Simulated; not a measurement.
# Simulated STM of Ag(110)-(1x3)-O, hollow site, part 3 of 3

Wanted: filled- and empty-state images of Ag(110)-(1x3)-O, hollow site.

Plane-wave DFT, PBEsol, built-in PAW (the session's first sound run).

So far, work function, upper face (eV): step 2 (relaxing the slab) 5.04; step 3 (images and spectra) 5.06.

## Step 4: The same run with other settings

Level of this step: plane-wave DFT, PBEsol, built-in PAW; Tersoff-Hamann images.

A run with a changed input: it repeats the earlier run that gave the images with kpoints.mp_grid.grid from [6, 20, 1] to [2, 5, 1]; its output block differs too.

input.yaml

```yaml
crystal:
  lattice:
    - [12.27, 0.0, 0.0]
    - [0.0, 2.8920667351, 0.0]
    - [0.0, 0.0, 23.2841334701]
  atoms:
    - { symbol: Ag, position: [1.7e-09, 0.0, 0.3650554577] }
    - { symbol: Ag, position: [0.3333333317, 0.0, 0.3650554577] }
    - { symbol: Ag, position: [0.6666666667, 0.0, 0.3650554577] }
    - { symbol: Ag, position: [0.1666666667, 0.5, 0.4271592662] }
    - { symbol: Ag, position: [0.5000000017, 0.5, 0.4271592662] }
    - { symbol: Ag, position: [0.8333333317, 0.5, 0.4271592662] }
    - { symbol: Ag, position: [-0.0049249435, 0.0, 0.4880461375] }
    - { symbol: Ag, position: [0.3382582769, 0.0, 0.4880461375] }
    - { symbol: Ag, position: [0.6666666667, 0.0, 0.4884560279] }
    - { symbol: Ag, position: [0.1666666667, 0.5, 0.5405711849] }
    - { symbol: Ag, position: [0.4889551044, 0.5, 0.5580934463] }
    - { symbol: Ag, position: [0.8443782289, 0.5, 0.5580934463] }
    - { symbol: Ag, position: [0.0221910714, 0.0, 0.6135911382] }
    - { symbol: Ag, position: [0.311142262, 0.0, 0.6135911382] }
    - { symbol: Ag, position: [0.6666666667, 0.0, 0.6053224326] }
    - { symbol: O, position: [0.1666666667, 0.5, 0.6342676089] }
kpoints:
  mp_grid: { grid: [2, 5, 1] }
hamiltonian:
  xc: pbesol
scf:
  occupations: { method: fermi_dirac, width: 0.05 }
  convergence: { dr2_threshold: 1.0e-09 }
  n_extra_bands: 31
efield:
  axis: 3
  dipole_correction: true
  ramp_position: 0.97
  ramp_width: 0.06
output:
  band_densities: [{ e_range: [-0.5, 0] }, { e_range: [0, 0.5] }]
  write_potential: true
  write_density: true
  volumetric_format: npy
```

Started as:

```console
> dft run input.yaml --threads 4 --pin off --max-ram 12288MiB --backend cpu --events-out ev --progress --plain --runs-dir out
```

Numbers of over 12 decimals in the logs are rounded to 6 here.

What it wrote:

```text
[...]
Crystal: 16 atoms, lattice volume = 826.253 Å³
Basis set: ecut = 420 eV, 16097 PW (Γ)
Bands: 177, of which v1, the nominal top of the filled ones, is band 146 counted from 1 (145 counted from 0)
Symmetry: 4 space group operations
[...]
k-points: 6 of 10
[...]
SCF iter   1: F=—  HF=-113387.274536 eV  |F-HF|=—  |Δ(HF+E_count)|=         —  Δρ=1.17e-2  dr2=2.29e0  ethr=1.77e-3  p=-0.154 e·Å  D=-3.37e-2 V/Å  ΔV_dip=0.78 eV  dr2_dipole=2.29e-1  V_vac-E_F(+/−)=5.05/4.26 eV  ⟨swp⟩=7.0  Hψ=4277  notcnv=0  defer=67
[...]
SCF iter  13: F=-113387.127714 eV  HF=-113387.127714 eV  |F-HF|=7.28e-10  |Δ(HF+E_count)|=   9.02e-9  Δρ=2.12e-7  dr2=7.90e-10  ethr=1.00e-12  p=-0.134 e·Å  D=-2.93e-2 V/Å  ΔV_dip=0.68 eV  dr2_dipole=2.83e-11  V_vac-E_F(+/−)=5.15/4.46 eV  ⟨swp⟩=13.8  Hψ=5349  notcnv=0
SCF 1 converged in 13 iterations: F = -113387.127714 eV  dr2 = 7.90e-10
[...]
SCF converged after 13 iterations
Free energy (F): -113387.127714 eV
[...]
Internal energy: -113387.072231 eV  (E = F + TS)
E sigma→0 (E₀):  -113387.099972 eV
Entropy (-TS):   -0.055483 eV (-3.468 meV/atom)
Fermi energy:    2.045757 eV
Dipole field:    D = -0.029328 V/Å  (p = -0.133918 e·Å, saw-weighted, corrected)
Work function:   Φ+ = 5.1468 eV   Φ− = 4.4640 eV
[...]
--- Band table (eV; the first three rows and the last of 6) ---
  k-point 0: bands = [... 142 lower, -0.2003, 0.8640, 0.9066, 1.0112, 1.2671, 1.7271, 2.0172, 2.1629, ... 27 higher]
  k-point 1: bands = [... 142 lower, 0.9932, 1.1139, 1.2990, 1.8241, 2.0459, 2.3892, 2.8424, 3.1946, ... 27 higher]
  k-point 2: bands = [... 142 lower, 1.6033, 2.9178, 2.9363, 3.7435, 3.8500, 4.0431, 4.2768, 4.9573, ... 27 higher]
  k-point 5: bands = [... 142 lower, 2.0668, 2.3653, 2.4828, 3.7587, 4.0208, 4.2216, 4.4268, 4.5003, ... 27 higher]
--- Band densities, each state counted as filled ---
  window                                       electrons  max residual (eV)  cut levels
  e_range: [-0.5, 0]                            3.200000             1.6e-6           0
  e_range: [0, 0.5]                             2.200000             5.0e-6           0
```

Run time: 48 s. Hardware: 4 threads of Arm Neoverse V1, shared host; peak memory 3 GiB.

```
                                    quantity  this run  earlier run  difference
              work function, upper face (eV)     5.147        5.062       0.085
              work function, lower face (eV)     4.464        4.366       0.097
               dipole along the normal (e·Å)   -0.1339      -0.1364      0.0025
              decay constant at -0.5 V (Å⁻¹)     1.249        1.251     -0.0012
corrugation at -0.5 V, setpoint from 3 Å (Å)    0.1877       0.2836      -0.096
              decay constant at +0.5 V (Å⁻¹)     1.249        1.243      0.0060
corrugation at +0.5 V, setpoint from 3 Å (Å)    0.4494       0.3065        0.14
```

What moves beyond 0.01 in its unit (for the dipole 0.5 % and 5e-5 e·Å, for corrugations under 0.1 Å a tenth of their size): corrugation at +0.5 V, setpoint from 3 Å (+0.143 Å), work function, lower face (+0.0975 eV), corrugation at -0.5 V, setpoint from 3 Å (-0.096 Å), work function, upper face (+0.0846 eV) and dipole along the normal (+0.00253 e·Å).

The change shows in the results, which are not taken further.

## Step 5: The same run with other settings

An input spoilt on purpose, to show how the run answers: it repeats the earlier run that gave the images with crystal.lattice to [[23.18693925, 0.0, 0.0], [0.0, 5.46521399, 0.0], [0.0, 0.0, 44.00063473]], and scf.max_iter set to 75; its output block differs too.

The cell differs from the one that the last finished run ended in (a 12.270 → 23.187 Å, b 2.892 → 5.465 Å, c 23.284 → 44.001 Å).

input.yaml, as its differences from that of step 4:

```diff
@@ -2,5 +2,5 @@
   lattice:
-    - [12.27, 0.0, 0.0]
-    - [0.0, 2.8920667351, 0.0]
-    - [0.0, 0.0, 23.2841334701]
+    - [23.18693925, 0.0, 0.0]
+    - [0.0, 5.46521399, 0.0]
+    - [0.0, 0.0, 44.00063473]
   atoms:
@@ -23,3 +23,3 @@
 kpoints:
-  mp_grid: { grid: [2, 5, 1] }
+  mp_grid: { grid: [6, 20, 1] }
 hamiltonian:
@@ -30,2 +30,3 @@
   n_extra_bands: 31
+  max_iter: 75
 efield:
```

What it wrote:

```text
scf.n_extra_bands = 31 over 146 filled bands (N_el = 291.0): the run solves 177 bands
Engine: dft, aarch64-unknown-linux-gnu
Pseudopotentials: kind: paw
Pseudopotential: Ag, paw, valence charge 19, recommended cutoff 420 eV (normal), Ag.paw
Pseudopotential: O, paw, valence charge 6, recommended cutoff 420 eV (normal), O.paw
Functional definition: PBEsol
  exchange = pbesol_x
  correlation = pbesol_c
name one with --spill-dir DIR, on a local disk that has 6.33 GiB free on top of a fifth of its size, which is kept free (a 1 TiB disk: 211.13 GiB free)
with nothing else changed it takes a maximum of at least 14.09 GiB, with nothing to spare, and 15.49 GiB leaves up to a tenth: --max-ram 15.49GiB where that set the maximum, else more of the term that did, and with no share typed, where 15.49 GiB is over 0.88 of the host's memory or its container's limit, a share of 0.88 or more that holds the maximum too (--max-ram-frac F), where one does; The budget is ten eleventh [...]
```

Elapsed: 2.6 s, on 4 threads; peak memory 0.69 GiB.

The input was rejected at the start.

The fault put into the input: a lattice typed in bohr.

## Step 6: Summary of results

| Quantity | Value |
| --- | --- |
| work function | 5.06 eV |
| filled states, sample bias -0.1 V, setpoint the mean density at 3 Å | corrugation 0.30 Å, highest over Ag |
| filled states, sample bias -0.1 V, setpoint the mean density at 4.5 Å | corrugation 0.13 Å, highest over Ag |
| filled states, sample bias -0.5 V, setpoint the mean density at 3 Å | corrugation 0.28 Å, highest over O |
| filled states, sample bias -0.5 V, setpoint the mean density at 4.5 Å | corrugation 0.21 Å, highest over O |
| filled states, sample bias -1 V, setpoint the mean density at 3 Å | corrugation 0.45 Å, highest over O |
| filled states, sample bias -1 V, setpoint the mean density at 4.5 Å | corrugation 0.27 Å, highest over O |
| empty states, sample bias +0.1 V, setpoint the mean density at 3 Å | corrugation 0.34 Å, highest over Ag |
| empty states, sample bias +0.1 V, setpoint the mean density at 4.5 Å | corrugation 0.25 Å, highest over Ag |
| empty states, sample bias +0.5 V, setpoint the mean density at 3 Å | corrugation 0.31 Å, highest over Ag |
| empty states, sample bias +0.5 V, setpoint the mean density at 4.5 Å | corrugation 0.15 Å, highest over Ag |
| empty states, sample bias +1 V, setpoint the mean density at 3 Å | corrugation 0.24 Å, highest over Ag |
| empty states, sample bias +1 V, setpoint the mean density at 4.5 Å | corrugation 0.21 Å, highest over Ag |

The bright spots lie over Ag or, by bias and height, over O in the filled states and over Ag in the empty states, with corrugations from 0.13 to 0.45 Å. Between 3 and 5 Å the density falls as exp(−2κz) with κ from 1.22 to 1.28 Å⁻¹, so the current drops by a factor of 11 to 13 per ångström. Windows of 0.1 eV or less hold few states of the mesh, so their images are sensitive to sampling. The Tersoff-Hamann model takes an s-wave tip and leaves out forces between tip and sample. The in-plane cell was held at the value typed in, not relaxed. Spin-orbit coupling is left out, which matters for the bands of elements this heavy.

[Logs are printed without paths, hosts, clocks, repeated set-up lines and the standing remarks that a program may print on its own settings, such as how far it seeks lower states.]

[Hosts, paths, dates, database ids (printed as entryN), source tags and the programs' standing remarks are cut or masked in the printed files.]
